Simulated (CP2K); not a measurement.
# Core excitations of 1,3-dioxolane, part 3 of 3

Aim: the absorption lines of gas-phase 1,3-dioxolane (C K edge), atom by atom, and how they depend on functional, basis and the core-level correction.

CP2K 2026.2; core excitations of 1,3-dioxolane by linear-response TDDFT with core-valence separation.

So far. Step 5 (Another functional, C K edge): Against PBEh(45%) in aug-cc-pVDZ, the leading lines move by +4.18 eV (C1, to 289.37) and +3.99 eV (C4, to 290.35); the strength of C1's goes from 0.0271 to 0.0591. The next line of C1 over the strength cut lies 0.68 eV higher, against 0.25. Step 6 (Another basis, C K edge): Against PBEh(45%) in aug-cc-pVDZ, the leading lines move by -0.09 eV (C1, to 285.10) and -0.12 eV (C4, to 286.24); the strength of C1's goes from 0.0271 to 0.0441.

## 7. Full TDDFT, C K edge

Level of this step: core excitations by linear-response TDDFT with core-valence separation, all-electron GAPW, PBEh(45%) (CP2K).

Changed: the Tamm–Dancoff approximation dropped. The orbitals of the earlier run with this functional and basis are copied in, so most of the SCF is skipped.

Contents of run.inp:

```
&GLOBAL
  PROJECT mol
  RUN_TYPE ENERGY
  PRINT_LEVEL LOW
  PREFERRED_DIAG_LIBRARY SCALAPACK
&END GLOBAL
&FORCE_EVAL
  &DFT
    BASIS_SET_FILE_NAME EMSL_BASIS_SETS
    POTENTIAL_FILE_NAME POTENTIAL
    AUTO_BASIS RI_XAS MEDIUM
    CHARGE 0
    &MGRID
      CUTOFF 300
      REL_CUTOFF 50
      NGRIDS 5
    &END MGRID
    &QS
      METHOD GAPW
    &END QS
    &POISSON
      PERIODIC NONE
      PSOLVER WAVELET
    &END POISSON
    &SCF
      SCF_GUESS RESTART
      EPS_SCF 1.0E-07
      MAX_SCF 60
    &END SCF
    &XC
      &XC_FUNCTIONAL
        &HYB_GGA_XC_PBEH
          _BETA 0.45
        &END HYB_GGA_XC_PBEH
      &END XC_FUNCTIONAL
      &HF
        FRACTION 0.45
        &MEMORY
          MAX_MEMORY 3600
        &END MEMORY
      &END HF
    &END XC
    &XAS_TDP
      &DONOR_STATES
        DEFINE_EXCITED BY_INDEX
        ATOM_LIST 1 4
        STATE_TYPES 1s 1s
        N_SEARCH 5
        LOCALIZE
      &END DONOR_STATES
      TAMM_DANCOFF F
      N_EXCITED 30
      GRID C 150 200
      &KERNEL
        RI_REGION 3
        &XC_FUNCTIONAL
          &HYB_GGA_XC_PBEH
            _BETA 0.45
          &END HYB_GGA_XC_PBEH
        &END XC_FUNCTIONAL
        &EXACT_EXCHANGE
          FRACTION 0.45
        &END EXACT_EXCHANGE
      &END KERNEL
    &END XAS_TDP
    &LOCALIZE
    &END LOCALIZE
  &END DFT
  &SUBSYS
    &CELL
      ABC 12 12 12
      PERIODIC NONE
    &END CELL
    &TOPOLOGY
      &CENTER_COORDINATES
      &END CENTER_COORDINATES
    &END TOPOLOGY
    &COORD
      C    -0.404790    1.016963    0.096744
      C    -1.014256   -0.375265    0.140654
      O     0.131605   -1.197587    0.437828
      C     1.243575   -0.560080   -0.203637
      O     0.858884    0.779757   -0.557714
      H    -0.251937    1.417864    1.114062
      H    -0.964352    1.740119   -0.508616
      H    -1.454818   -0.651398   -0.833596
      H    -1.751239   -0.525990    0.938310
      H     2.083251   -0.563885    0.512056
      H     1.524078   -1.080497   -1.136090
    &END COORD
    &KIND C
      BASIS_SET aug-cc-pVDZ
      POTENTIAL ALL
    &END KIND
    &KIND O
      BASIS_SET aug-cc-pVDZ
      POTENTIAL ALL
    &END KIND
    &KIND H
      BASIS_SET aug-cc-pVDZ
      POTENTIAL ALL
    &END KIND
  &END SUBSYS
&END FORCE_EVAL
```

On the command line:

```console
$ OMP_NUM_THREADS=2 cp2k.psmp -i run.inp -o run.out
```

Numbers of over 12 decimals in the logs are rounded to 6 here.

What it wrote:

```text
 [... SCF ...]
 Total energy:                                              -268.101923
 [...]
  # Start of calculations for donor state of type 1s for atom   1 of kind C
    The following localized MO(s) have been associated with the donor state(s)
    based on the overlap with the components of a minimal STO basis:
                                             Spin   MO index     overlap(sum)
                                                1          5          0.99364
[...]
Mulliken population analysis retricted to the associated MO(s) yields:
                                                  Spin  MO index     charge
                                                     1         3      0.997
    Calculations done:
    First singlet XAS excitation energy (eV):                286.355271
  !===========================================================================!
  !     End of TDDFPT driven X-rays absorption spectroscopy calculations      !
  !===========================================================================!
 ENERGY| Total FORCE_EVAL ( QS ) energy [hartree]           -268.101923
```

It took 23 s on 2 threads of Arm Neoverse V1, shared host; peak memory 1.6 GiB.

Against PBEh(45%) in aug-cc-pVDZ, the leading lines stay where they were.

## 8. Another input, C K edge

In this try the input is made faulty on purpose, to show what that does.

Contents of run.inp:

```
&GLOBAL
  PROJECT mol
  RUN_TYPE ENERGY
  PRINT_LEVEL LOW
  PREFERRED_DIAG_LIBRARY SCALAPACK
&END GLOBAL
&FORCE_EVAL
  &DFT
    BASIS_SET_FILE_NAME EMSL_BASIS_SETS
    POTENTIAL_FILE_NAME POTENTIAL
    AUTO_BASIS RI_XAS MEDIUM
    CHARGE 0
    &MGRID
      CUTOFF 300
      REL_CUTOFF 50
      NGRIDS 5
    &END MGRID
    &QS
      METHOD GAPW
    &END QS
    &POISSON
      PERIODIC NONE
      PSOLVER WAVELET
    &END POISSON
    &SCF
      SCF_GUESS ATOMIC
      EPS_SCF 1.0E-07
      MAX_SCF 60
    &END SCF
    &XC
      &XC_FUNCTIONAL
        &HYB_GGA_XC_PBEH
          _BETA 0.45
        &END HYB_GGA_XC_PBEH
      &END XC_FUNCTIONAL
      &HF
        FRACTION 0.45
        &MEMORY
          MAX_MEMORY 3600
        &END MEMORY
      &END HF
    &END XC
    &XAS_TDP
      &DONOR_STATES
        DEFINE_EXCITED BY_INDEX
        ATOM_LIST 1 4
        STATE_TYPES 1s 1s
        N_SEARCH 5
        LOCALIZE
      &END DONOR_STATES
      TAMM_DANCOFF T
      N_EXCITED 30
      GRID C 150 200
      &KERNEL
        RI_REGION 3
        &XC_FUNCTIONAL
          &HYB_GGA_XC_PBEH
            _BETA 0.45
          &END HYB_GGA_XC_PBEH
        &END XC_FUNCTIONAL
        &EXACT_EXCHANGE
          FRACTION 0.45
        &END EXACT_EXCHANGE
      &END KERNEL
    &END XAS_TDP
    &LOCALIZE
    &END LOCALIZE
  &END DFT
  &SUBSYS
    &CELL
      ABC 12 12 12
      PERIODIC NONE
    &END CELL
    &TOPOLOGY
      &CENTER_COORDINATES
      &END CENTER_COORDINATES
    &END TOPOLOGY
    &COORD
      C    -0.404790    1.016963    0.096744
      C    -1.014256   -0.375265    0.140654
      O     0.131605   -1.197587    0.437828
      C     1.243575   -0.560080   -0.203637
      O     0.858884    0.779757   -0.557714
      H    -0.251937    1.417864    1.114062
      H    -0.964352    1.740119   -0.508616
      H    -1.454818   -0.651398   -0.833596
      H    -1.751239   -0.525990    0.938310
      H     2.083251   -0.563885    0.512056
      H     1.524078   -1.080497   -1.136090
    &END COORD
    &KIND C
      BASIS_SET 3-21G*
      POTENTIAL ALL
    &END KIND
    &KIND O
      BASIS_SET 3-21G*
      POTENTIAL ALL
    &END KIND
    &KIND H
      BASIS_SET 3-21G*
      POTENTIAL ALL
    &END KIND
  &END SUBSYS
&END FORCE_EVAL
```

What it wrote:

```text
 [... SCF ...]
 Total energy:                                              -266.588123
 [...]
  # Start of calculations for donor state of type 1s for atom   1 of kind C
    The following localized MO(s) have been associated with the donor state(s)
    based on the overlap with the components of a minimal STO basis:
                                             Spin   MO index     overlap(sum)
                                                1          5          0.99309
[...]
Mulliken population analysis retricted to the associated MO(s) yields:
                                                  Spin  MO index     charge
                                                     1         3      0.996
    Calculations done:
    First singlet XAS excitation energy (eV):                285.290899
  !===========================================================================!
  !     End of TDDFPT driven X-rays absorption spectroscopy calculations      !
  !===========================================================================!
 ENERGY| Total FORCE_EVAL ( QS ) energy [hartree]           -266.588123
```

The job ended after 23 s (2 threads; peak memory 1 GiB; 36 s of CPU time).

The input has a fault: the basis is far too small. Against PBEh(45%) in aug-cc-pVDZ, the leading lines move by -0.84 eV (C1, to 284.35) and -1.07 eV (C4, to 285.29); the strength of C1's goes from 0.0271 to 0.0540. The next line of C1 over the strength cut lies 1.29 eV higher, against 0.25.

```
                                atom  energy (eV)  states  strength, one atom
C1 (bonded to C, O and 2 H), 2 alike       284.35       1              0.0540
                                           285.64       1              0.0354
                                           285.94       1              0.0380
                                           287.33       1              0.0078
          C4 (bonded to 2 O and 2 H)       285.29       1              0.0619
                                           286.32       1              0.0537
                                           287.26       1              0.0574
                                           288.18       1              0.0025
```

## 9. The C K edge level by level

```
           level  exact exchange (%)  C1 (eV)  C4 (eV)
       PBEh(45%)                  45   285.19   286.36
       PBEh(60%)                  60   289.37   290.35
PBEh(45%) + GW2X                  45   291.54   292.81
```

Leading lines.

## 10. What came out

```json
{
  "C 1s ionisation energy, PBEh(45%) + GW2X": "C1 293.75 and C4 294.95 eV",
  "C K edge, leading lines, PBEh(45%) + GW2X": "C1 291.54 eV and C4 292.81 eV"
}
```

What this shows: At the C K edge the leading line of C1 moves from 285.2 eV (PBEh(45%)) to 289.4 eV (PBEh(60%)); with GW2X it lies at 291.5 eV (PBEh(45%)). At PBEh(45%) + GW2X the leading lines run from C1 (bonded to C, O and 2 H) to C4 (bonded to 2 O and 2 H) over 1.27 eV. Lines are vertical, at one geometry, with no vibrational structure. GW2X ionisation energies and lines can be off by 1 to 2 eV either way, and a good line position may hide errors that cancel. These values hold no scalar relativity, about 0.1 eV for C 1s. Rydberg lines, and the discretised continuum above threshold, depend on the basis and the box.

[Banner, clock and machine lines of the logs are left out without a mark of their own.]

[Logs are printed without paths, hosts, clocks, repeated set-up lines and the standing remarks that a program may print on its own settings, such as how far it seeks lower states.]

[Hosts, paths, dates, database ids (printed as entryN), source tags and the programs' standing remarks are cut or masked in the printed files.]
